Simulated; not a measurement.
An input for the program (HfSSe/HfSSe (1T bilayer)):

```yaml
crystal:
  lattice:
    - [3.6765084528, 0.0, 0.0]
    - [-1.8382542264, 3.1839497173, 0.0]
    - [0.0, 0.0, 42.3]
  atoms:
    - { symbol: Hf, position: [0.0, 0.0, 0.4258164668] }
    - { symbol: S, position: [0.3333333333, 0.6666666667, 0.4588313064] }
    - { symbol: Se, position: [0.6666666667, 0.3333333333, 0.3872529696] }
    - { symbol: Hf, position: [0.6666666667, 0.3333333333, 0.5796291395] }
    - { symbol: S, position: [0.0, 0.0, 0.6127470304] }
    - { symbol: Se, position: [0.3333333333, 0.6666666667, 0.5411536759] }
  periodic: [true, true, false]
kpoints:
  mp_grid: { grid: [6, 6, 1] }
hamiltonian:
  xc: pbe
  pseudopotentials: { kind: paw, paw: { folder: soft_1 } }
scf:
  occupations: { method: fixed }
gw:
  n_empty_bands: 295
  ecut_chi: 41
  qp_bands: [v2, c2]
  qp_kpoints: band_edges
  screening: { model: contour_deformation }
```

```sh
dft run input.yaml --threads 4 --pin off --max-ram 17510MiB --backend cpu --events-out ev --progress --plain --runs-dir out
```

Q: How long will it take on 4 threads of Arm Neoverse V1, shared host, and how much memory?

It took 4.4 min; on shared hardware allow 2.2 min to 8.7 min. Peak host memory was 4.0 GiB. The sizes that set the cost: 9657 plane waves a state, 7 irreducible k points, 343 bands summed, 255 plane waves in the screening and 12 SCF cycles.

The screening grows as filled bands × empty bands × pairs of k points, times the square of the screening basis for the matrix.

[Paths, hosts, dates, memory and timing lines, banners, echoed tables and standing remarks are left out of the program output.]

[Logs are printed without paths, hosts, clocks, repeated set-up lines and the standing remarks that a program may print on its own settings, such as how far it seeks lower states.]

[Runs of the session that timed out or met a known fault of the program may be left out.]

[Cells called generated may have been cut or substituted from an entry of the Crystallography Open Database or the Materials Project.]

[Hosts, paths, dates, database ids (printed as entryN), source tags and the programs' standing remarks are cut or masked in the printed files.]
